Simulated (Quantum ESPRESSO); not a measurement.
# Carriers in CdH2 (invented, CdI2 type), part 4 of 6

Aim: where do the bands of CdH2 (invented, CdI2 type) have their extrema, how heavy are electrons and holes, and what Seebeck coefficient follows?

Quantum ESPRESSO 7.5; DFT PBE, scalar-relativistic, plane waves, SG15 norm-conserving pseudopotentials.

So far, gap on the ground-state mesh (eV): step 2 (a first look on a coarse mesh) 1.66; step 3 (relaxing the structure) 1.63. The relaxed cell has a = 3.170, c = 5.156 Å (conventional setting).

**5. Band mesh and path**

A mesh of 18×18×8 points at fixed density shows where the extrema lie and feeds the interpolation.

Input file nscf.in:

```
 &control
  verbosity = 'high'
    calculation='nscf',
    prefix='x',
    outdir='./tmp',
    pseudo_dir='./pseudo',
 /
 &system
  nbnd = 20
    ibrav=0,
    nat=3,
    ntyp=2,
    ecutwfc=60.0,
    occupations='fixed',
 /
 &electrons
  diago_full_acc = .true.
  diago_thr_init = 1.0d-9
    conv_thr=1.0d-12,
    mixing_beta=0.7,
    electron_maxstep=100,
 /
ATOMIC_SPECIES
 Cd    112.4140  Cd.upf
 H       1.0080  H.upf
CELL_PARAMETERS angstrom
     3.169670941    0.000000000    0.000000000
    -1.584835470    2.745015557    0.000000000
     0.000000000    0.000000000    5.156278578
ATOMIC_POSITIONS crystal
 Cd     0.000000000   0.000000000   0.000000000
 H      0.333333333   0.666666667   0.197676118
 H      0.666666667   0.333333333   0.802323882
K_POINTS automatic
 18 18 8 0 0 0
```

The run is started by

```console
> OMP_NUM_THREADS=1 mpirun -n 4 pw.x -nk 4 -in nscf.in > nscf.out
```

Output:

```text
[banner, memory and clock lines left out]
Program PWSCF v.7.5

     Atomic positions and unit cell read from directory:
     ./tmp/x.save/

     Message from routine setup:
     using ibrav=0 with symmetry is DISCOURAGED, use correct ibrav instead

     G-vector sticks info

     bravais-lattice index     =            0
     lattice parameter (alat)  =       5.9898  a.u.
     unit-cell volume          =     302.7554 (a.u.)^3
     number of atoms/cell      =            3
     number of atomic types    =            2
     number of electrons       =        22.00
     number of Kohn-Sham states=           20
     kinetic-energy cutoff     =      60.0000  Ry
     charge density cutoff     =     240.0000  Ry
     Exchange-correlation= PBE
                           (   1   4   3   4   0   0   0)

     celldm(1)=   5.989810  celldm(2)=   0.000000  celldm(3)=   0.000000
     celldm(4)=   0.000000  celldm(5)=   0.000000  celldm(6)=   0.000000

     crystal axes: (cart. coord. in units of alat)
               a(1) = (   1.000000   0.000000   0.000000 )
               a(2) = (  -0.500000   0.866025   0.000000 )
               a(3) = (   0.000000   0.000000   1.626755 )

     reciprocal axes: (cart. coord. in units 2 pi/alat)
               b(1) = (  1.000000  0.577350 -0.000000 )
               b(2) = (  0.000000  1.154701  0.000000 )
               b(3) = (  0.000000 -0.000000  0.614721 )

     PseudoPot. # 1 for Cd read from file:
     ./pseudo/Cd.upf
     Pseudo is Norm-conserving, Zval = 20.0
     Using radial grid of  602 points,  6 beta functions with:
                l(1) =   0
                l(2) =   0
                l(3) =   1
                l(4) =   1
                l(5) =   2
                l(6) =   2

     PseudoPot. # 2 for H  read from file:
     ./pseudo/H.upf
     Pseudo is Norm-conserving, Zval =  1.0
     Using radial grid of  602 points,  2 beta functions with:
                l(1) =   0
                l(2) =   0

     atomic species   valence    mass     pseudopotential
     Cd               20.00   112.41400     Cd( 1.00)
     H                 1.00     1.00800     H ( 1.00)

     12 Sym. Ops., with inversion, found

   Cartesian axes

     site n.     atom                  positions (alat units)
         1        Cd     tau(   1) = (   0.0000000   0.0000000   0.0000000  )
         2        H      tau(   2) = (  -0.0000000   0.5773503   0.3215706  )
         3        H      tau(   3) = (   0.5000000   0.2886751   1.3051845  )

   Crystallographic axes

     site n.     atom                  positions (cryst. coord.)
         1        Cd     tau(   1) = (  0.0000000  0.0000000  0.0000000  )
         2        H      tau(   2) = (  0.3333333  0.6666667  0.1976761  )
         3        H      tau(   3) = (  0.6666667  0.3333333  0.8023239  )

     number of k points=   266
                       cart. coord. in units 2pi/alat
        k(    1) = (   0.0000000   0.0000000   0.0000000), wk =   0.0007716
        k(    2) = (   0.0000000   0.0000000   0.0768401), wk =   0.0015432
        k(    3) = (   0.0000000   0.0000000   0.1536802), wk =   0.0015432
        k(    4) = (   0.0000000   0.0000000   0.2305202), wk =   0.0015432
        k(    5) = (   0.0000000   0.0000000  -0.3073603), wk =   0.0007716
        k(    6) = (   0.0000000   0.0641500   0.0000000), wk =   0.0046296
        [...]

                       cryst. coord.
        k(    1) = (   0.0000000   0.0000000   0.0000000), wk =   0.0007716
        k(    2) = (   0.0000000   0.0000000   0.1250000), wk =   0.0015432
        k(    3) = (   0.0000000   0.0000000   0.2500000), wk =   0.0015432
        k(    4) = (   0.0000000   0.0000000   0.3750000), wk =   0.0015432
        k(    5) = (   0.0000000   0.0000000  -0.5000000), wk =   0.0007716
        k(    6) = (   0.0000000   0.0555556   0.0000000), wk =   0.0046296
        [...]

     Dense  grid:    19027 G-vectors     FFT dimensions: (  30,  30,  50)

     Dynamical RAM for                 wfc:       0.73 MB

     Dynamical RAM for     wfc (w. buffer):       0.73 MB

     Dynamical RAM for           str. fact:       0.58 MB

     Dynamical RAM for           local pot:       0.00 MB

     Dynamical RAM for          nlocal pot:       0.80 MB

     Dynamical RAM for                qrad:       2.49 MB

     Dynamical RAM for          rho,v,vnew:       1.90 MB

     Dynamical RAM for           G-vectors:       1.23 MB

     Dynamical RAM for          h,s,v(r/c):       0.07 MB

     Dynamical RAM for          <psi|beta>:       0.01 MB

     Dynamical RAM for                 psi:       1.45 MB

     Dynamical RAM for                hpsi:       1.45 MB

     Dynamical RAM for      wfcinit/wfcrot:       1.46 MB

     The potential is recalculated from file :
     ./tmp/x.save/charge-density

     Starting wfcs are random

     Band Structure Calculation
     Davidson diagonalization with overlap

     Computing kpt #:     1  of    67 on this pool

     Computing kpt #:     2  of    67 on this pool

     Computing kpt #:     3  of    67 on this pool

     Computing kpt #:     4  of    67 on this pool

     Computing kpt #:     5  of    67 on this pool

     Computing kpt #:     6  of    67 on this pool

     Computing kpt #:     7  of    67 on this pool

     Computing kpt #:     8  of    67 on this pool

     Computing kpt #:     9  of    67 on this pool

     Computing kpt #:    10  of    67 on this pool

     Computing kpt #:    11  of    67 on this pool

     Computing kpt #:    12  of    67 on this pool

     Computing kpt #:    13  of    67 on this pool

     Computing kpt #:    14  of    67 on this pool

     Computing kpt #:    15  of    67 on this pool

     Computing kpt #:    16  of    67 on this pool

[...]
Computing kpt #:    60  of    67 on this pool

     Computing kpt #:    61  of    67 on this pool

     Computing kpt #:    62  of    67 on this pool

     Computing kpt #:    63  of    67 on this pool

     Computing kpt #:    64  of    67 on this pool

     Computing kpt #:    65  of    67 on this pool

     Computing kpt #:    66  of    67 on this pool

     Computing kpt #:    67  of    67 on this pool

     ethr =  1.00E-09,  avg # of iterations = 27.7

     End of band structure calculation

          k = 0.0000 0.0000 0.0000 (  2359 PWs)   bands (ev):

   -96.3789 -57.4162 -57.4162 -57.4148  -3.2449  -2.4769  -2.4769  -1.9727
    -1.9727  -1.5057   2.8196   9.9561  15.1299  15.9687  19.8027  19.8027
    22.0879  22.0879  23.6225  24.9131

          k = 0.0000 0.0000 0.0768 (  2382 PWs)   bands (ev):

   -96.3789 -57.4162 -57.4162 -57.4148  -3.2414  -2.4768  -2.4768  -1.9728
    -1.9728  -1.4774   2.6991  10.2197  15.0315  16.0421  19.8354  19.8354
    22.1327  22.1327  22.4416  24.5059

          k = 0.0000 0.0000 0.1537 (  2394 PWs)   bands (ev):

   -96.3789 -57.4162 -57.4162 -57.4148  -3.2333  -2.4768  -2.4768  -1.9732
    -1.9732  -1.4043   2.4204  10.9114  14.7292  16.2794  19.9175  19.9175
    20.6948  22.2591  22.2591  24.1009

          k = 0.0000 0.0000 0.2305 (  2412 PWs)   bands (ev):

   -96.3789 -57.4162 -57.4162 -57.4148  -3.2254  -2.4767  -2.4767  -1.9735
    -1.9735  -1.3235   2.1529  11.7782  14.2499  16.6904  19.2039  20.0043
    20.0043  22.4283  22.4283  23.8091

     [... levels at further points cut ...]
          k =-0.2778 0.5453-0.2305 (  2357 PWs)   bands (ev):

   -96.3772 -57.4349 -57.4305 -57.4120  -2.8834  -2.5895  -2.3783  -2.2049
    -1.9845   3.4478   4.6221   7.3500  10.4186  11.2969  12.1355  17.9935
    19.0396  20.9589  21.7538  22.8490

     highest occupied, lowest unoccupied level (ev):     5.2578    6.8923

     XML data file, pseudopotentials, collected wavefunctions
```

Wall time 27 s (4 MPI ranks of Arm Neoverse V1, shared host); peak memory 0.09 GiB; 1.8 min of CPU time.

Numbers from this step:

| Quantity | Value |
| --- | --- |
| gap on the band mesh | 1.635 eV |

**6. Bands along a path**

Eigenvalues along a path through the zone show the dispersion between the points of the mesh.

A path through the symmetry points, for the eye.

bands.in, as its differences from nscf.in of step 5:

```diff
@@ -2,3 +2,3 @@
   verbosity = 'high'
-    calculation='nscf',
+    calculation='bands',
     prefix='x',
@@ -33,3 +33,12 @@
  H      0.666666667   0.333333333   0.802323882
-K_POINTS automatic
- 18 18 8 0 0 0
+K_POINTS crystal
+ 75
+   0.000000000  0.000000000  0.000000000 1
+   0.062500000  0.000000000  0.000000000 1
+   0.125000000  0.000000000  0.000000000 1
+   0.187500000  0.000000000  0.000000000 1
+   0.250000000  0.000000000  0.000000000 1
+   0.312500000  0.000000000  0.000000000 1
+   0.375000000  0.000000000  0.000000000 1
+   0.437500000  0.000000000  0.000000000 1
+      [... 67 more points cut here ...]
```

The run is started by

```console
> OMP_NUM_THREADS=1 mpirun -n 4 pw.x -nk 4 -in bands.in > bands.out
```

Output:

```text
[banner, memory and clock lines left out]
Program PWSCF v.7.5

     Atomic positions and unit cell read from directory:
     ./tmp/x.save/

     Message from routine setup:
     using ibrav=0 with symmetry is DISCOURAGED, use correct ibrav instead

     G-vector sticks info

     bravais-lattice index     =            0
     lattice parameter (alat)  =       5.9898  a.u.
     unit-cell volume          =     302.7554 (a.u.)^3
     number of atoms/cell      =            3
     number of atomic types    =            2
     number of electrons       =        22.00
     number of Kohn-Sham states=           20
     kinetic-energy cutoff     =      60.0000  Ry
     charge density cutoff     =     240.0000  Ry
     Exchange-correlation= PBE
                           (   1   4   3   4   0   0   0)

     celldm(1)=   5.989810  celldm(2)=   0.000000  celldm(3)=   0.000000
     celldm(4)=   0.000000  celldm(5)=   0.000000  celldm(6)=   0.000000

     crystal axes: (cart. coord. in units of alat)
               a(1) = (   1.000000   0.000000   0.000000 )
               a(2) = (  -0.500000   0.866025   0.000000 )
               a(3) = (   0.000000   0.000000   1.626755 )

     reciprocal axes: (cart. coord. in units 2 pi/alat)
               b(1) = (  1.000000  0.577350 -0.000000 )
               b(2) = (  0.000000  1.154701  0.000000 )
               b(3) = (  0.000000 -0.000000  0.614721 )

     PseudoPot. # 1 for Cd read from file:
     ./pseudo/Cd.upf
     Pseudo is Norm-conserving, Zval = 20.0
     Using radial grid of  602 points,  6 beta functions with:
                l(1) =   0
                l(2) =   0
                l(3) =   1
                l(4) =   1
                l(5) =   2
                l(6) =   2

     PseudoPot. # 2 for H  read from file:
     ./pseudo/H.upf
     Pseudo is Norm-conserving, Zval =  1.0
     Using radial grid of  602 points,  2 beta functions with:
                l(1) =   0
                l(2) =   0

     atomic species   valence    mass     pseudopotential
     Cd               20.00   112.41400     Cd( 1.00)
     H                 1.00     1.00800     H ( 1.00)

     12 Sym. Ops., with inversion, found

   Cartesian axes

     site n.     atom                  positions (alat units)
         1        Cd     tau(   1) = (   0.0000000   0.0000000   0.0000000  )
         2        H      tau(   2) = (  -0.0000000   0.5773503   0.3215706  )
         3        H      tau(   3) = (   0.5000000   0.2886751   1.3051845  )

   Crystallographic axes

     site n.     atom                  positions (cryst. coord.)
         1        Cd     tau(   1) = (  0.0000000  0.0000000  0.0000000  )
         2        H      tau(   2) = (  0.3333333  0.6666667  0.1976761  )
         3        H      tau(   3) = (  0.6666667  0.3333333  0.8023239  )

     number of k points=    75
                       cart. coord. in units 2pi/alat
        k(    1) = (   0.0000000   0.0000000   0.0000000), wk =   0.0266667
        k(    2) = (   0.0625000   0.0360844   0.0000000), wk =   0.0266667
        k(    3) = (   0.1250000   0.0721688   0.0000000), wk =   0.0266667
        k(    4) = (   0.1875000   0.1082532   0.0000000), wk =   0.0266667
        k(    5) = (   0.2500000   0.1443376   0.0000000), wk =   0.0266667
        k(    6) = (   0.3125000   0.1804220   0.0000000), wk =   0.0266667
        [...]

                       cryst. coord.
        k(    1) = (   0.0000000   0.0000000   0.0000000), wk =   0.0266667
        k(    2) = (   0.0625000   0.0000000   0.0000000), wk =   0.0266667
        k(    3) = (   0.1250000   0.0000000   0.0000000), wk =   0.0266667
        k(    4) = (   0.1875000   0.0000000   0.0000000), wk =   0.0266667
        k(    5) = (   0.2500000   0.0000000   0.0000000), wk =   0.0266667
        k(    6) = (   0.3125000   0.0000000   0.0000000), wk =   0.0266667
        [...]

     Dense  grid:    19027 G-vectors     FFT dimensions: (  30,  30,  50)

     Dynamical RAM for                 wfc:       0.73 MB

     Dynamical RAM for     wfc (w. buffer):       0.73 MB

     Dynamical RAM for           str. fact:       0.58 MB

     Dynamical RAM for           local pot:       0.00 MB

     Dynamical RAM for          nlocal pot:       0.80 MB

     Dynamical RAM for                qrad:       2.49 MB

     Dynamical RAM for          rho,v,vnew:       1.90 MB

     Dynamical RAM for           G-vectors:       1.23 MB

     Dynamical RAM for          h,s,v(r/c):       0.07 MB

     Dynamical RAM for          <psi|beta>:       0.01 MB

     Dynamical RAM for                 psi:       1.45 MB

     Dynamical RAM for                hpsi:       1.45 MB

     Dynamical RAM for      wfcinit/wfcrot:       1.46 MB

     The potential is recalculated from file :
     ./tmp/x.save/charge-density

     Starting wfcs are random

     Band Structure Calculation
     Davidson diagonalization with overlap

     Computing kpt #:     1  of    19 on this pool

     Computing kpt #:     2  of    19 on this pool

     Computing kpt #:     3  of    19 on this pool

     Computing kpt #:     4  of    19 on this pool

     Computing kpt #:     5  of    19 on this pool

     Computing kpt #:     6  of    19 on this pool

     Computing kpt #:     7  of    19 on this pool

     Computing kpt #:     8  of    19 on this pool

     Computing kpt #:     9  of    19 on this pool

     Computing kpt #:    10  of    19 on this pool

     Computing kpt #:    11  of    19 on this pool

     Computing kpt #:    12  of    19 on this pool

     Computing kpt #:    13  of    19 on this pool

     Computing kpt #:    14  of    19 on this pool

     Computing kpt #:    15  of    19 on this pool

     Computing kpt #:    16  of    19 on this pool

     Computing kpt #:    17  of    19 on this pool

     Computing kpt #:    18  of    19 on this pool

     Computing kpt #:    19  of    19 on this pool

     ethr =  1.00E-09,  avg # of iterations = 29.0

     End of band structure calculation

          k = 0.0000 0.0000 0.0000 (  2359 PWs)   bands (ev):

   -96.3789 -57.4162 -57.4162 -57.4148  -3.2449  -2.4769  -2.4769  -1.9727
    -1.9727  -1.5057   2.8196   9.9561  15.1299  15.9687  19.8027  19.8027
    22.0879  22.0879  23.6225  24.9131

          k = 0.0625 0.0361 0.0000 (  2365 PWs)   bands (ev):

   -96.3788 -57.4171 -57.4164 -57.4147  -3.1872  -2.4989  -2.4510  -2.0123
    -1.9771  -1.4713   2.9339  10.0193  14.9566  15.5928  19.2083  19.2431
    22.7149  22.7271  23.7676  24.2101

          k = 0.1250 0.0722 0.0000 (  2377 PWs)   bands (ev):

   -96.3787 -57.4196 -57.4171 -57.4144  -3.0392  -2.5521  -2.3764  -2.1130
    -1.9895  -1.3573   3.2556  10.2083  14.1714  14.8616  18.1683  18.5173
    22.6104  23.3648  23.5884  24.4777

          k = 0.1875 0.1083 0.0000 (  2383 PWs)   bands (ev):

   -96.3784 -57.4235 -57.4181 -57.4140  -2.9236  -2.5510  -2.2629  -2.2339
    -2.0076  -1.1297   3.7314  10.5193  12.7165  14.2180  17.1356  17.9859
    21.2819  22.6389  23.6494  24.4108

     [... levels at further points cut ...]
          k = 0.3333 0.5774 0.0000 (  2400 PWs)   bands (ev):

   -96.3772 -57.4329 -57.4329 -57.4120  -2.7369  -2.7369  -2.2873  -2.2873
    -2.0077   4.0577   4.0577   6.8923  12.0436  12.0436  12.5944  15.9233
    15.9233  17.3174  25.8183  25.8183

     XML data file, pseudopotentials, collected wavefunctions
```

Elapsed: 8.5 s, on 4 MPI ranks; peak memory 0.09 GiB.

Electronic bands along the path, in eV, zero at the Fermi or highest occupied level of the dense run; v1 is the highest filled band, c1 the lowest empty one:

```
    point     v2     v1    c1    c2     c3     c4
        Γ  -6.76  -2.44  4.70  9.87  10.71  14.54
  halfway  -5.99  -0.97  5.62  5.96   8.22  10.96
        M  -3.48  -0.92  3.66  4.87   8.62   9.13
  halfway  -2.75  -0.79  2.93  5.45   7.19   8.88
        K  -1.20  -1.20  1.64  6.79   6.79   7.34
  halfway  -5.56  -0.61  5.55  6.24   6.53  10.04
        Γ  -6.76  -2.44  4.70  9.87  10.71  14.54
  halfway  -6.66  -2.84  5.65  9.47  11.02  14.66
        A  -6.54  -3.21  7.03  8.64  11.78  13.21
  halfway  -5.78  -1.68  5.58  7.05   9.79  11.20
        L  -3.35  -0.78  3.09  3.71   9.33  10.33
  halfway  -2.62  -0.67  2.80  4.26   6.53   8.62
        H  -1.10  -1.10  1.92  5.79   5.79   5.81
  halfway  -5.36  -1.28  5.72  5.79   8.83  10.72
        A  -6.54  -3.21  7.03  8.64  11.78  13.21
jump to L  -3.35  -0.78  3.09  3.71   9.33  10.33
  halfway  -3.42  -0.85  3.34  4.25   9.23   9.28
        M  -3.48  -0.92  3.66  4.87   8.62   9.13
jump to H  -1.10  -1.10  1.92  5.79   5.79   5.81
  halfway  -1.15  -1.15  1.76  6.21   6.21   6.48
        K  -1.20  -1.20  1.64  6.79   6.79   7.34
```

The electronic bands as a text plot (rows in eV, shown from -6.8 to 5.8 only):

```
    5.6 |   +  +   +   +++++          + +     ++   ++        +
    5.0 | ++    +++         ++ ++             + + +         +
    4.5 |+   +                +        + +   +   ++       ++
    4.0 |               ++                 ++            +
    3.5 |     +++++                       +               +++
    2.9 |          +   +                +++++    +       +
    2.4 |                                    ++ +
    1.9 |           +++                        +             ++++
    1.4 |
    0.8 |
    0.3 |
   -0.2 |    **       ****                      **
   -0.7 |   *  ******     *             *******   *      ****
   -1.3 |            *     *           *       *   **        ****
   -1.8 | **        *       *         *       *      *
   -2.3 |*            *      ***     *       *  *
   -2.8 |         **            **  *       *         **
   -3.4 |       **     *          **      **     *      *****
   -3.9 |      *                         *
   -4.4 |     *         **              *         *
   -4.9 |
   -5.5 |    *            *            *           **
   -6.0 |   *              *         **              *
   -6.5 |***                *********                 ***
         Γ      M    K        Γ   A       L    H       A|L M|H  K
```

On this path the gap is indirect, 1.63 eV, with the valence top between K and Γ and the conduction bottom at K. The least direct gap is 2.47 eV.

[end of part 4 of 6]

[Launcher and loader lines and one remark on files are left out of these logs.]

[Logs are printed without paths, hosts, clocks, repeated set-up lines and the standing remarks that a program may print on its own settings, such as how far it seeks lower states.]

[Hosts, paths, dates, database ids (printed as entryN), source tags and the programs' standing remarks are cut or masked in the printed files.]
